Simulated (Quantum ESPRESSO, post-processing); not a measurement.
# 2H-WSSe, 1 layer, stepped through the field along the normal, part 4 of 4

Wanted: a table for 2H-WSSe, 1 layer against the field along the normal, and what can be fitted to it.

Quantum ESPRESSO 7.5; plane-wave DFT, PBE, GBRV ultrasoft pseudopotentials.

So far. Step 2 (Variable-cell relaxation of the reference):  The last row is no step: it is a fresh SCF in the final cell with a new plane-wave basis, +1 meV from the row before. Step 5 (Band structure, 0 V/Å): Along this path the valence top lies at K and the conduction bottom between K and Γ.

### Step 7. SCF with pw.x, 0.4 V/Å

File m9.scf.in:

```
&control
  prefix = 'm9.scf'
  outdir = './out'
  pseudo_dir = './pseudo'
  calculation = 'scf'
  tprnfor = .true.
  tefield = .true.
  dipfield = .true.
/
&system
  ibrav = 0
  nat = 3
  ntyp = 3
  ecutwfc = 40
  ecutrho = 200
  occupations = 'smearing'
  smearing = 'fd'
  degauss = 0.002
  edir = 3
  emaxpos = 0.97
  eopreg = 0.04
  eamp = 0.00777876
  nbnd = 19
/
&electrons
  conv_thr = 1e-09
  mixing_beta = 0.4
  electron_maxstep = 120
  mixing_mode = 'plain'
  startingpot = 'file'
/
ATOMIC_SPECIES
  Se  78.9710  se_pbe_v1.uspp.F.UPF
  W   183.8400  w_pbe_v1.2.uspp.F.UPF
  S   32.0600  s_pbe_v1.4.uspp.F.UPF
CELL_PARAMETERS angstrom
  3.22149388300000 0.00000000000000 0.00000000000000
  -1.61074694200000 2.78989554100000 0.00000000000000
  0.00000000000000 0.00000000000000 20.60481280800000
ATOMIC_POSITIONS crystal
  Se  0.333333333300 0.666666666700 0.421149789900
  W   0.000000000000 0.000000000000 0.504593355700
  S   0.333333333300 0.666666666700 0.579513564600
K_POINTS automatic
  12 12 1 0 0 0
```

Started as:

```bash
$ cp -r out/m0.scf.save out/m9.scf.save
$ OMP_NUM_THREADS=1 mpirun -n 4 pw.x -nk 4 -in m9.scf.in > m9.scf.out
```

The program printed:

```text
[banner, memory and clock lines left out]
Program PWSCF v.7.5 starts
[...]
number of electrons       =        26.00
     number of Kohn-Sham states=           19
     kinetic-energy cutoff     =      40.0000  Ry
     charge density cutoff     =     200.0000  Ry
[...]
number of k points=    74  Fermi-Dirac smearing, width (Ry)=  0.0020
[...]
Dense  grid:    59797 G-vectors     FFT dimensions: (  27,  27, 180)
[...]
The initial density is read from file :
[...]
negative rho (up, down):  6.850E-02 0.000E+00
[...]
Starting wfcs are   21 randomized atomic wfcs
[...]
negative rho (up, down):  6.847E-02 0.000E+00
[...]
estimated scf accuracy    <       0.14014553 Ry
[...]
negative rho (up, down):  6.852E-02 0.000E+00
[...]
estimated scf accuracy    <       1.69844024 Ry
[...]
negative rho (up, down):  6.849E-02 0.000E+00
[...]
estimated scf accuracy    <       0.00217031 Ry
[...]
negative rho (up, down):  6.849E-02 0.000E+00
[...]
estimated scf accuracy    <       0.00009956 Ry
[...]
negative rho (up, down):  6.849E-02 0.000E+00
[...]
estimated scf accuracy    <       0.00001886 Ry
[...]
negative rho (up, down):  6.849E-02 0.000E+00
[...]
estimated scf accuracy    <       0.00000306 Ry
[...]
negative rho (up, down):  6.849E-02 0.000E+00
[...]
estimated scf accuracy    <       0.00000059 Ry
[...]
negative rho (up, down):  6.848E-02 0.000E+00
[...]
estimated scf accuracy    <       0.00000007 Ry
[...]
negative rho (up, down):  6.848E-02 0.000E+00
[...]
estimated scf accuracy    <          4.2E-09 Ry
[...]
negative rho (up, down):  6.848E-02 0.000E+00
[...]
Computed dipole along edir(3) :
        Dipole                0.1323 Ry au,          0.3364 Debye
        Dipole field          0.0013 Ry au,
        E field amplitude [Ha a.u.]:  7.7788E-03
        Potential amp.        0.4821 Ry
        Total length         37.3800 bohr
[...]
the Fermi energy is     0.7912 ev
!    total energy              =    -226.98731506 Ry
     estimated scf accuracy    <          1.0E-10 Ry
     smearing contrib. (-TS)   =      -0.00000000 Ry
     internal energy E=F+TS    =    -226.98731506 Ry
[...]
one-electron contribution =   -1114.01356319 Ry
     hartree contribution      =     556.96818089 Ry
     xc contribution           =     -79.47041339 Ry
     ewald contribution        =     409.53036332 Ry
     electric field correction =      -0.00188269 Ry
     convergence has been achieved in  10 iterations
     negative rho (up, down):  6.848E-02 0.000E+00
[...]
Total force =     0.006540     Total SCF correction =     0.000028
[...]
```

Run time: 40 s. Hardware: 4 MPI ranks of Arm Neoverse V2, shared host; peak memory 0.62 GiB.

This step gave:

- free energy: -3088.3198 eV
- Fermi energy: 0.7912 eV
- dipole along the normal: 0.07004 e·Å
- valence top, on the run's zero: -0.3303 eV
- conduction bottom, on the run's zero: 1.443 eV
- gap by band count: 1.774 eV

### Step 8. Ground state, -0.4 V/Å

m10.scf.in is the input of step 7 with these lines changed:

```diff
@@ -1,3 +1,3 @@
 &control
-  prefix = 'm9.scf'
+  prefix = 'm10.scf'
   outdir = './out'
@@ -21,3 +21,3 @@
   eopreg = 0.04
-  eamp = 0.00777876
+  eamp = -0.00777876
   nbnd = 19
```

Started as:

```bash
$ cp -r out/m0.scf.save out/m10.scf.save
$ OMP_NUM_THREADS=1 mpirun -n 4 pw.x -nk 4 -in m10.scf.in > m10.scf.out
```

The program printed:

```text
[banner, memory and clock lines left out]
Program PWSCF v.7.5 starts
[...]
number of electrons       =        26.00
     number of Kohn-Sham states=           19
     kinetic-energy cutoff     =      40.0000  Ry
     charge density cutoff     =     200.0000  Ry
[...]
number of k points=    74  Fermi-Dirac smearing, width (Ry)=  0.0020
[...]
Dense  grid:    59797 G-vectors     FFT dimensions: (  27,  27, 180)
[...]
The initial density is read from file :
[...]
negative rho (up, down):  6.850E-02 0.000E+00
[...]
Starting wfcs are   21 randomized atomic wfcs
[...]
negative rho (up, down):  6.857E-02 0.000E+00
[...]
estimated scf accuracy    <       0.13865928 Ry
[...]
negative rho (up, down):  6.853E-02 0.000E+00
[...]
estimated scf accuracy    <       1.63163686 Ry
[...]
negative rho (up, down):  6.851E-02 0.000E+00
[...]
estimated scf accuracy    <       0.00081546 Ry
[...]
negative rho (up, down):  6.851E-02 0.000E+00
[...]
estimated scf accuracy    <       0.00010885 Ry
[...]
negative rho (up, down):  6.851E-02 0.000E+00
[...]
estimated scf accuracy    <       0.00001408 Ry
[...]
negative rho (up, down):  6.851E-02 0.000E+00
[...]
estimated scf accuracy    <       0.00000418 Ry
[...]
negative rho (up, down):  6.850E-02 0.000E+00
[...]
estimated scf accuracy    <       0.00000075 Ry
[...]
negative rho (up, down):  6.850E-02 0.000E+00
[...]
estimated scf accuracy    <       0.00000002 Ry
[...]
negative rho (up, down):  6.850E-02 0.000E+00
[...]
estimated scf accuracy    <          2.8E-09 Ry
[...]
negative rho (up, down):  6.850E-02 0.000E+00
[...]
Computed dipole along edir(3) :
        Dipole               -0.2705 Ry au,         -0.6876 Debye
        Dipole field         -0.0027 Ry au,
        E field amplitude [Ha a.u.]: -7.7788E-03
        Potential amp.       -0.3782 Ry
        Total length         37.3800 bohr
[...]
the Fermi energy is     0.3147 ev
!    total energy              =    -226.98946826 Ry
     estimated scf accuracy    <          4.1E-10 Ry
     smearing contrib. (-TS)   =      -0.00000000 Ry
     internal energy E=F+TS    =    -226.98946826 Ry
[...]
one-electron contribution =   -1114.14864078 Ry
     hartree contribution      =     557.10405997 Ry
     xc contribution           =     -79.47177816 Ry
     ewald contribution        =     409.53036332 Ry
     electric field correction =      -0.00347261 Ry
     convergence has been achieved in  10 iterations
     negative rho (up, down):  6.850E-02 0.000E+00
[...]
Total force =     0.006982     Total SCF correction =     0.000091
[...]
```

The job ended after 41 s (4 MPI ranks; peak memory 0.79 GiB; 2.7 min of CPU time).

Read from the output:

```
free energy                          : -3088.3490 eV
Fermi energy                         : 0.3147 eV
dipole along the normal              : -0.1432 e·Å
valence top, on the run's zero       : -0.4054 eV
conduction bottom, on the run's zero : 1.395 eV
gap by band count                    : 1.800 eV
```

### Step 9. The series side by side

The series in one table, energies over the lowest:

| the field along the normal | dipole (e Å) | gap along the path (eV) | upper vacuum line at the top atoms, over the zero (eV) | lower vacuum line at the bottom atoms, over the zero (eV) | energy (eV) |
| --- | --- | --- | --- | --- | --- |
| -0.4 V/Å | -0.1432 | 1.8 | 6.153 | 4.576 | 0.0000 |
| -0.3 V/Å | -0.1165 | 1.798 | 6.051 | 4.685 | 0.0130 |
| -0.2 V/Å | -0.08986 | 1.795 | 5.951 | 4.795 | 0.0233 |
| -0.1 V/Å | -0.06327 | 1.792 | 5.854 | 4.906 | 0.0310 |
| -0.05 V/Å | -0.04995 | 1.791 | 5.805 | 4.962 | 0.0338 |
| 0 V/Å | -0.03666 | 1.789 | 5.756 | 5.018 | 0.0360 |
| 0.05 V/Å | -0.02332 | 1.788 | 5.708 | 5.075 | 0.0375 |
| 0.1 V/Å | -0.009973 | 1.786 | 5.66 | 5.133 | 0.0383 |
| 0.2 V/Å | 0.01659 | 1.782 | 5.566 | 5.247 | 0.0380 |
| 0.3 V/Å | 0.04333 | 1.778 | 5.472 | 5.365 | 0.0350 |
| 0.4 V/Å | 0.07004 | 1.774 | 5.379 | 5.483 | 0.0293 |

### Step 10. By hand

4πα/A = 180.95 × 0.2664 e Å²/V / 8.988 Å² = 5.36 Å.

In linear response the energy changes by −(p₀ + p)E/2: at 0.2 V/Å, −(-0.0367 + 0.0166) × 0.2/2 = 0.0020 eV; the runs give 0.0020 eV.

### Step 11. What came out

```yaml
4pi_alpha_a_from_the_weak_fields: 5.36 Å
gap_along_the_path_at_minus_0p4_v_a_and_at_0p4_v_a: 1.80, 1.77 eV
upper_vacuum_line_at_the_top_atoms_over_the_zero_at_minus_0p4_v_a_and_at_0p4_v_a: 6.15, 5.38 eV
lower_vacuum_line_at_the_bottom_atoms_over_the_zero_at_minus_0p4_v_a_and_at_0p4_v_a: 4.58, 5.48 eV
```

In words: The series holds 11 members; 4πα/A from the weak fields: 5.36 Å (PBE, GBRV ultrasoft). The strongest fields leave the weak-field line by 0.1 % of the induced dipole. From -0.4 V/Å to 0.4 V/Å the gap along the path falls from 1.80 to 1.77 eV. From -0.4 V/Å to 0.4 V/Å the upper vacuum line at the top atoms, over the zero falls from 6.15 to 5.38 eV. From -0.4 V/Å to 0.4 V/Å the lower vacuum line at the bottom atoms, over the zero rises from 4.58 to 5.48 eV. Ions are held; semilocal gaps are too small; in strong fields empty levels can belong to the vacuum.

[Logs are printed without paths, hosts, clocks, repeated set-up lines and the standing remarks that a program may print on its own settings, such as how far it seeks lower states.]

[Hosts, paths, dates, database ids (printed as entryN), source tags and the programs' standing remarks are cut or masked in the printed files.]

[Maps of the electrostatic potential energy from the unnamed code leave out the sawtooth potential of an applied field or a dipole correction, so their vacuum need not be flat; planar profiles and work functions include it.]
